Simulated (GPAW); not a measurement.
# Bands by layer and vacuum level of an H-terminated C(111) film of 4 planes, part 2 of 2

Aim: the bands that angle-resolved photoemission would see on an H-terminated C(111) film of 4 planes, and the vacuum level.

GPAW 26.7.0; DFT, PBEsol, PAW datasets of GPAW, plane waves, scalar-relativistic.

So far, gap on the k-mesh (eV): step 2 (relaxing the atoms) 3.07.

## Step 3: Bands by layer

The main run: bands along the zone's path, each state's share in the top and middle regions, the DOS and the planar potential.

File run.py:

```python
import json
import numpy as np
from ase import Atoms
from ase.parallel import paropen
from gpaw import GPAW, PW, FermiDirac, Mixer, MixerDif, setup_paths

setup_paths.insert(0, '.')
atoms = Atoms(['H', 'C', 'C', 'C', 'C', 'H'],
              cell=[[2.52225, 0.0, 0.0], [1.261125, 2.184332, 0.0], [0.0, 0.0, 18.794261]],
              scaled_positions=[[0.0, 0.0, 0.626214], [0.0, 0.0, 0.566891], [0.666667, 0.666667, 0.541091], [0.666667, 0.666667, 0.458909], [0.333334, 0.333334, 0.433109], [0.333333, 0.333333, 0.373786]],
              pbc=(True, True, True))
params = dict(mode=PW(500),
              xc='PBEsol',
              kpts={'size': (12, 12, 1), 'gamma': True},
              occupations=FermiDirac(0.02),
              nbands=-8,
              maxiter=200,
              txt='gs.txt',
              mixer=Mixer(0.05, 8, 80))
atoms.calc = calc = GPAW(**params)
atoms.get_potential_energy()
ef = calc.get_fermi_level()
nk, ns = len(calc.get_ibz_k_points()), calc.get_number_of_spins()
out = dict(free=atoms.get_potential_energy(force_consistent=True), ef=ef, nel=calc.get_number_of_electrons(), cell=atoms.cell[:], frac=atoms.get_scaled_positions(wrap=False),
           eig=[[calc.get_eigenvalues(k, s) for k in range(nk)] for s in range(ns)], forces=atoms.get_forces(apply_constraint=False))
out['v'] = calc.get_electrostatic_potential().mean(axis=(0, 1))
out['site_potential'] = calc.get_atomic_electrostatic_potentials()
dos = calc.dos(shift_fermi_level=False)
e = ef + np.arange(-30, 12, 0.05)
out['e'], out['dos'] = e - ef, dos.raw_dos(e, width=0.12)
kpts = [[-0.333333, 0.333333, 0.0], [-0.366667, 0.316667, 0.0], [-0.4, 0.3, 0.0], [-0.433333, 0.283333, 0.0], ..., [-0.35, 0.3, 0.0]]  # list cut here
bands = calc.fixed_density(kpts=kpts, symmetry='off', txt='bands.txt', convergence={'bands': -2})
out['band_e'] = [[bands.get_eigenvalues(k, s) for k in range(len(kpts))] for s in range(ns)]
bands.write('bands.gpw', mode='all')
with paropen('out.json', 'w') as f:
    json.dump(out, f, default=lambda a: a.tolist())
```

Run with:

```
gpaw-setup -f PBEsol H > setup.log
gpaw-setup -f PBEsol C > setup.log
OMP_NUM_THREADS=1 mpirun -n 2 gpaw python run.py > run.log
```

Numbers of over 12 decimals in the logs are rounded to 6 here.

What it wrote:

```text
__  _  _
 | _ |_)|_||  |
 |__||  | ||/\| - 26.7.0

units:  Angstrom and eV
cores:  2
OpenMP: True

Versions:

Paths:
        _gpaw.cpython-312-x86_64-linux-gnu.so

Git-hashes:

OMP_NUM_THREADS: 1

Environment variables:
  GPAW_CPUPY:          False
  GPAW_DEBUG:          False
  GPAW_MPI_BACKEND:    cgpaw
  GPAW_MPI_OPTIONS:    None
  GPAW_NO_C_EXTENSION: False
  GPAW_NO_GPU_MPI:     False
  GPAW_TRACE:          False
  GPAW_USE_GPUS:       False

Input parameters:
  mode=PW(ecut=500.0),
  kpts=MonkhorstPack(size=(12, 12, 1), gamma=True),
  maxiter=200,
  mixer=Pulay(name='pulay', nmaxold=8, beta=0.05, weight=80, sigma=0.015, g_ss=None),
  nbands=-8,
  occupations=Occupations(name='fermi-dirac', width=0.02, fixmagmom=False),
  xc=XC(name='PBEsol')

Diagonalizing LCAO Hamiltonian
Converting LCAO to pw mode

       H

       C      C

              C
           C
          H

Atoms  # Å, Bohr magnetons
|   | symbol |        x |        y |         z |    initial magnetic moments |
|---|--------|----------|----------|-----------|-----------------------------|
| 0 |      H | 0.000000 | 0.000000 | 11.769229 | ( 0.0000,  0.0000,  0.0000) |
| 1 |      C | 0.000000 | 0.000000 | 10.654297 | ( 0.0000,  0.0000,  0.0000) |
| 2 |      C | 2.522251 | 1.456222 | 10.169405 | ( 0.0000,  0.0000,  0.0000) |
| 3 |      C | 2.522251 | 1.456222 |  8.624856 | ( 0.0000,  0.0000,  0.0000) |
| 4 |      C | 1.261128 | 0.728112 |  8.139964 | ( 0.0000,  0.0000,  0.0000) |
| 5 |      H | 1.261124 | 0.728110 |  7.025032 | ( 0.0000,  0.0000,  0.0000) |

Unit cell  # Å
| periodic |        x |        y |         z |   lengths |    angles |
|----------|----------|----------|-----------|-----------|-----------|
|      yes | 2.522250 | 0.000000 |  0.000000 |  2.522250 | 90.000000 |
|      yes | 1.261125 | 2.184332 |  0.000000 |  2.522250 | 90.000000 |
|      yes | 0.000000 | 0.000000 | 18.794261 | 18.794261 | 59.999993 |

Number of symmetries: 1
Symmetry operations  # r_c * U_cc + t_c -> r_c
|   | kind |            matrix            |
|---|------|------------------------------|
| 0 |  E   |  1, 0, 0,  0, 1, 0,  0, 0, 1 |

BZ-sampling:
  Number of BZ points: 144
  Number of IBZ points: 74

  Monkhorst-Pack size: [12, 12, 1]
  Monkhorst-Pack shift: [0.041667, 0.041667, 0.0]

K-points  # in reciprocal-cell coordinates
|     |                                coordinates |     weight |
|-----|--------------------------------------------|------------|
|   0 | ( -0.00000000,  -0.00000000,   0.00000000) | 0.00694444 |
|   1 | ( -0.00000000,   0.08333333,   0.00000000) | 0.01388889 |
|   2 | ( -0.00000000,   0.16666667,   0.00000000) | 0.01388889 |
|   3 | ( -0.00000000,   0.25000000,   0.00000000) | 0.01388889 |
|   4 | ( -0.00000000,   0.33333333,   0.00000000) | 0.01388889 |
|   5 | ( -0.00000000,   0.41666667,   0.00000000) | 0.01388889 |
|   6 | ( -0.00000000,   0.50000000,   0.00000000) | 0.00694444 |
|   7 | (  0.08333333,  -0.41666667,   0.00000000) | 0.01388889 |
|   8 | (  0.08333333,  -0.33333333,   0.00000000) | 0.01388889 |
|   9 | (  0.08333333,  -0.25000000,   0.00000000) | 0.01388889 |
| ... |                                            |            |
|  73 | (  0.50000000,   0.50000000,   0.00000000) | 0.00694444 |

Plane wave coefficients: 2666
Cutoff: 500.0 eV

Spin-components: 1 (collinear spins)
Bands:           17
Projectors:      26
Spin-degeneracy: 2
Datatype:        complex128

  Storage: CPU
  Wave functions: 52_715_232 bytes (26_357_616 per core)
  Projectors: 71_320_608 bytes (35_660_304 per core)

Parallelization:
  kpt:    2
  domain: 1
  band:   1

Density:
  Valence electrons: 18.0
  Components: 1
  Grid points: [14 14 98]
  Charge: 0.0  # |e|

Potential:
  Grid points: [14 14 98]

species:
  H:
    name:    Hydrogen
    Z:       1.0
    valence: 1
    core:    0
    charge:  0.0  # [|e|]
    compensation charges:
      type: gauss
      rc: 0.15  # [Å]
      lmax: 2
    cutoffs:
      filter: 0.85  # [Å]
      core: 0.53  # [Å]
    projectors
    | kind |    occ | energy [eV] | rcut [Å] |
    |------|--------|-------------|----------|
    |   1s |  1.000 |      -6.334 |    0.476 |
    |    s |        |      20.878 |    0.476 |
    |    p |        |       0.000 |    0.476 |

    Using partial waves for H as LCAO basis

  C:
    name:    Carbon
    Z:       6.0
    valence: 4
    core:    2
    charge:  0.0  # [|e|]
    compensation charges:
      type: gauss
      rc: 0.20  # [Å]
      lmax: 2
    cutoffs:
      filter: 1.14  # [Å]
      core: 1.14  # [Å]
    projectors
    | kind |    occ | energy [eV] | rcut [Å] |
    |------|--------|-------------|----------|
    |   2s |  2.000 |     -13.648 |    0.635 |
    |   2p |  2.000 |      -5.232 |    0.635 |
    |    s |        |      13.563 |    0.635 |
    |    p |        |      21.979 |    0.635 |
    |    d |        |       0.000 |    0.635 |

    Using partial waves for C as LCAO basis

Reference energy: -4116.336687  # eV

eigensolver:
  PPCG
  Converge bands: occupied
  niter=2

density mixing:
  Pulay-Mixer
  Linear mixing parameters: 0.05
  Old densities: 8
  Fourier metric: weight=80, sigma=0.015

occupation numbers:
  Fermi-Dirac:
    width: 0.0200  # eV

poisson solver:
  ecut: 4000.0  # eV

xc functional:
  name: PBEsol with 2 nearest neighbor stencil

Initialization done in: 2.203 s

convergence criteria:
- Maximum [total energy] change in last 3 cyles: 0.0005 eV / valence electron
- Maximum integral of absolute [dens]ity change: 0.0001 electrons / valence electron
- Maximum integral of absolute [eigenst]ate change: 4e-08 eV^2 / valence electron
maximum number of iterations: 200

SCF iterations
|iter     |     time |      energy | eigst |  dens |
|---------|----------|-------------|-------|-------|
|iter:   1|          |  -48.068233 | +0.28 |       |
|iter:   2|          |  -47.692085 | -1.48 | -0.71 |
|iter:   3|          |  -46.018384 | -1.08 | -0.75 |
|iter:   4|          |  -45.939494 | -2.34 | -1.19 |
|iter:   5|          |  -45.812290 | -1.94 | -1.19 |
|iter:   6|          |  -45.802366 | -3.10 | -1.68 |
|iter:   7|          |  -45.800237 | -2.96 | -1.77 |
|iter:   8|          |  -45.800667c| -4.32 | -2.26 |
|iter:   9|          |  -45.799964c| -3.32 | -2.22 |
|iter:  10|          |  -45.800113c| -4.82 | -2.83 |
|iter:  11|          |  -45.799998c| -4.87 | -2.89 |
|iter:  12|          |  -45.799991c| -6.35 | -3.55 |
|iter:  13|          |  -45.799993c| -6.37 | -3.91 |
|iter:  14|          |  -45.799991c| -6.52 | -3.95 |
|iter:  15|          |  -45.799991c| -7.64c| -4.70c|

Converged in 15 steps
SCF loop duration: 29.203 s (1.947 s/step)
Energy contributions relative to reference atoms: (reference = -4116.336687)

Energy contributions:
  Kinetic:          41.966862
  Coulomb:         -41.876103
  Zero:              0.045858
  External:          0.000000
  Xc:              -45.936609
  Entropy:           0.000000
  Spinorbit:         0.000000
  ----------------------------
  Free energy:     -45.799991
  Extrapolated:    -45.799991

dipole moment: (-8.626772, -4.980667, 0.000013)  # |e|*Ang

Fermi level: 0.875
Eigenvalues  # (at kpt = [-0.000, -0.000, 0.000])
| band index |      eig [eV] | occ [0-2] |
|------------|---------------|-----------|
|          0 |       -20.238 |     2.000 |
|          1 |       -17.472 |     2.000 |
|          2 |       -11.717 |     2.000 |
|          3 |        -7.194 |     2.000 |
|          4 |        -2.380 |     2.000 |
|          5 |        -1.903 |     2.000 |
|          6 |        -1.903 |     2.000 |
|          7 |        -0.459 |     2.000 |
|          8 |        -0.459 |     2.000 |
|          9 |         2.616 |     0.000 |
|         10 |         3.107 |     0.000 |
|         11 |         4.096 |     0.000 |
|         12 |         4.729 |     0.000 |
|         13 |         6.447 |     0.000 |
|         14 |         7.111 |     0.000 |
|         15 |         7.111 |     0.000 |
|         16 |         7.196 |     0.000 |

Gap: 3.074 eV
Transition (v -> c):
  (s=0, k=0, n=8, [-0.00, -0.00, 0.00]) -> (s=0, k=0, n=9, [-0.00, -0.00, 0.00])
No difference between direct/indirect transitions

Forces  # eV/Ang
|        x |        y |        z |
|----------|----------|----------|
|  0.00000 |  0.00001 | -0.01390 |  # H    0
|  0.00004 |  0.00003 |  0.01987 |  # C    1
| -0.00004 | -0.00003 |  0.17309 |  # C    2
|  0.00002 |  0.00001 | -0.17307 |  # C    3
| -0.00004 | -0.00002 | -0.01983 |  # C    4
|  0.00001 |  0.00000 |  0.01391 |  # H    5

Force computation time: 0.282  # s

timing:  # [seconds]
  Total:  61.866  # ━━━━━━━━━━━━━━━━━━━━━━━━━━━━━━━━━━━━━━━━━━━━━━━━━━━━━━━━━
  Init:    1.774  # ━╸
  SCF:    29.203  # ━━━━━━━━━━━━━━━━━━━━━━━━━━━
  Forces:  0.282  # ╸

Max RSS: 277.352  # MiB
```

The job ended after 64 s (2 MPI ranks of Intel Xeon at 2.80GHz (Skylake/Cascade Lake), shared host).

This step gave:

* Fermi energy: 0.8747 eV
* ionisation potential, upper face: 4.098 eV
* ionisation potential, lower face: 4.098 eV

A(k,E), total over k along the path and E. Zero: valence-band maximum.

Ten even steps from '_' (0.00 eV⁻¹) to '@' (3.05 eV⁻¹), each cell a mean:
```
__..--==--__----..------------====##++==++++::..--::--::____
______..++==..----::__________..==------==--++##++..________
__________====::----==::::::--------::====::..______________
____________==++::==============::--**--____________________
______________==**--::------::::++**..______________________
________________::**++======++**--__________________________
__________________..--======--..____________________________
____________________________________________________________
____________________________________________________________
____________________________________________________________
____________________________________________________________
____________________..++##**::______________________________
__________________::++--..--++--..__________________________
______________..--==----++--------::________________________
__________::----==**##@@##@@%%##==****..____________________
______..--::__::++--++......======..::##**--....____________
____..--..__..++::--::______..::==--____::**####**==--______
__::--______==::--::__________::..----..______..::--::--::__
##**--::..==--::--..____________::....----::..____..--..--**
**::..::++++::::::______________::..--::--++====--__..--++**
__--::::====--==__________________--::::..::==--==++--==::__
____::----__==++--::..________::--==--::____..==++**++::____
```
Columns: k along the path (Å⁻¹) from 0 to 3.93; rows upwards: E (eV) from -6.37 to 7.03.

A(k,E), top over k along the path and E. Zero: valence-band maximum.

Ten even steps from '0' (0.00 eV⁻¹) to '9' (0.85 eV⁻¹), each cell a mean:
```
014650121333333335336721234200
000186113200000132235346520000
000017611232123311265200000000
000000781223332214941000000000
000000069412221389200000000000
000000003885557951000000000000
000000000147775200000000000000
000000000000100000000000000000
000000000000000000000000000000
000000000000000000000000000000
000000000000000000000000000000
000000000003431000000000000000
000000000132113200000000000000
000000012211211121000000000000
000001323556565534410000000000
000021023221012221254210000000
001200131100000121001455532000
022000211100000102100000121320
764213211000000011111100012136
621243111000000000223322101356
021123320000000002222244453320
001220344310001244320014566200
```
Columns: k along the path (Å⁻¹) from 0 to 3.93; rows upwards: E (eV) from -6.37 to 7.03.

A(k,E), middle over k along the path and E. Zero: valence-band maximum.

Ten even steps from '0' (0.00 eV⁻¹) to '9' (1.98 eV⁻¹), each cell a mean:
```
001100000000001122222211311100
000000000000000000101245310000
000000000000000000001100000000
000000000000000000100000000000
000000000000000000000000000000
000000000000000000000000000000
000000000000000000000000000000
000000000000000000000000000000
000000000000000000000000000000
000000000000000000000000000000
000000000000000000000000000000
000000000016862000000000000000
000000000263135410000000000000
000000013433643342000000000000
000001334669798635510000000000
000021025451114551266211000000
001200152420001254102566532000
012000423300000314410000131210
432114323100000021134210013124
410144233000000021212444301244
022233340000000002221122342310
002320331100000113210002343100
```
Columns: k along the path (Å⁻¹) from 0 to 3.93; rows upwards: E (eV) from -6.37 to 7.03.

Peaks of A(k,E) at the labelled points: for each region the eleven nearest the zero at most, each over 6 % of that point's highest, and the highest may be left out; weight and spread sum the levels within three half widths or 0.3 eV, so near peaks share levels. Peaks of the spectral function:

```tsv
point	weight on	E (eV)	A (1/eV)	weight near the peak	rms spread of levels (eV)
K	total	-4.57	5.591	3	0.059
K	top	-4.57	1.592	0.829	0.054
K	middle	-4.59	2.434	1.341	0.062
Γ	total	-1.91	2.538	1	0
Γ	total	-1.45	4.488	2	0
Γ	total	-0.01	4.308	2	0
Γ	total	3.07	2.354	1	0
Γ	total	3.55	2.378	1	0
Γ	total	4.55	2.321	1	0
Γ	total	5.19	2.281	1	0
Γ	total	6.91	2.152	1	0
Γ	top	-1.93	0.638	0.279	0
Γ	top	-1.45	0.538	0.224	0
Γ	top	-0.01	0.689	0.319	0
Γ	top	3.07	1.013	0.444	0
Γ	top	3.55	0.806	0.336	0
Γ	top	4.55	0.371	0.149	0
Γ	top	5.19	0.523	0.231	0
Γ	top	6.91	0.616	0.287	0
Γ	middle	-1.91	1.263	0.443	0
Γ	middle	-1.45	3.411	1.553	0
Γ	middle	-0.01	2.926	1.362	0
Γ	middle	6.91	0.222	0.103	0
M	total	-6.31	2.296	1	0
M	total	-5.77	2.335	1	0
M	total	-4.83	2.225	1	0
M	total	-3.01	4.266	2	0.005
M	total	6.25	3.445	2	0.072
M	top	-6.31	0.598	0.254	0
M	top	-5.77	0.823	0.365	0
M	top	-4.83	0.323	0.137	0
M	top	-3.01	0.935	0.439	0.005
M	top	6.29	0.89	0.485	0.066
M	middle	-6.31	1.1	0.491	0
M	middle	-5.77	0.689	0.269	0
M	middle	-4.83	1.58	0.725	0
M	middle	-3.01	2.395	1.123	0.005
M	middle	6.19	1.88	1.03	0.067
```

From the valence-band maximum. The planar mean, electrostatic potential by z:

```tsv
z (Å)	planar mean, electrostatic potential (eV)
0.0	4.10
0.5	4.10
1.0	4.10
1.5	4.10
2.0	4.10
2.5	4.10
3.0	4.10
3.5	4.10
4.0	4.10
4.5	4.09
5.0	4.08
5.5	4.04
6.0	3.84
6.5	2.92
7.0	-0.336
7.5	-0.526
8.0	-15.9
8.5	-21.7
9.0	-6.85
9.5	-1.08
10.0	-15.0
10.5	-21.6
11.0	-7.42
11.5	0.523
12.0	1.20
12.5	3.47
13.0	3.96
13.5	4.06
14.0	4.09
14.5	4.10
15.0	4.10
15.5	4.10
16.0	4.10
16.5	4.10
17.0	4.10
17.5	4.10
18.0	4.10
18.5	4.10
```

The DOS has structure finer than the step of the table below, so its rows give means over 1 eV, whole bins alone (the curve runs from -21.0 to 7.18 eV). Peaks (eV: height): -7.1: 2.56, -6.6: 2.60, -5.3: 3.18, -4.4: 3.24, -3.0: 3.05, 6.0: 2.53, 6.7: 3.59.

The DOS by E, zero at the valence-band maximum; means over each step:

```tsv
E (eV)	DOS (states/eV/cell)
-20	0.0871
-19	0.318
-18	0.334
-17	0.423
-16	0.605
-15	0.737
-14	0.659
-13	0.643
-12	0.341
-11	1.02
-10	1.28
-9	0.517
-8	0.624
-7	1.65
-6	1.53
-5	1.98
-4	1.45
-3	1.81
-2	1.55
-1	0.334
0	0.110
1	0
2	0
3	0.105
4	0.631
5	1.12
6	1.50
```

Electrostatic potential energy averaged over the atom's compensation charge by atom:

```tsv
atom	electrostatic potential energy averaged over the atom's compensation charge (eV)
H1	-44
C2	-138
C3	-138
C4	-138
C5	-138
H6	-44
```

States with weight above 0.08 nearest the zero at K of the zone, within the window kept, -6.6 to 7.3 eV (levels that the program groups as degenerate share a row):

```tsv
E (eV)	weight, total	weight, top	weight, middle
-4.67	1.00	0.21	0.59
-4.55	2.00	0.62	0.75
```

States with weight above 0.08 nearest the zero at Γ of the zone, within the window kept, -6.6 to 7.3 eV (levels that the program groups as degenerate share a row):

```tsv
E (eV)	weight, total	weight, top	weight, middle
-1.92	1.00	0.28	0.44
-1.45	2.00	0.22	1.55
0.00	2.00	0.32	1.36
3.07	1.00	0.44	0.07
3.57	1.00	0.34	0.05
4.55	1.00	0.15	0.05
5.19	1.00	0.23	0.06
6.91	1.00	0.29	0.10
```

States with weight above 0.08 nearest the zero at M of the zone, within the window kept, -6.6 to 7.3 eV (levels that the program groups as degenerate share a row):

```tsv
E (eV)	weight, total	weight, top	weight, middle
-6.32	1.00	0.25	0.49
-5.76	1.00	0.36	0.27
-4.83	1.00	0.14	0.72
-3.01	1.00	0.25	0.50
-3.00	1.00	0.19	0.62
6.17	1.00	0.15	0.70
6.32	1.00	0.34	0.32
```

The largest force component on a free atom is 0.020 eV/Å, so the atoms are at rest for these settings too.

## Step 4: Results

* ionisation potential: 4.10 eV
* electron affinity (Kohn–Sham): 1.02 eV

What this shows: The valence top of an H-terminated C(111) film of 4 planes lies 4.10 eV below the vacuum and the lowest empty level 1.02 eV. The gap on the path is direct at Γ. No level with weight over 0.3 between −3.0 and 3.0 eV at the labelled points has over 36 % of its weight in the top region and under 6 % in the middle, the test used here for a surface state; levels near these limits can still be surface states of a thicker slab. The slab's own atoms span 2.5 Å, so bulk bands appear as a few quantum-well levels, and states of the two faces can mix. The affinity uses the Kohn–Sham gap, which is too small, so the true affinity is lower and the true ionisation potential usually higher.

[Logs are printed without paths, hosts, clocks, repeated set-up lines and the standing remarks that a program may print on its own settings, such as how far it seeks lower states.]

[Hosts, paths, dates, database ids (printed as entryN), source tags and the programs' standing remarks are cut or masked in the printed files.]

[Maps of the electrostatic potential energy from the unnamed code leave out the sawtooth potential of an applied field or a dipole correction, so their vacuum need not be flat; work functions include it.]
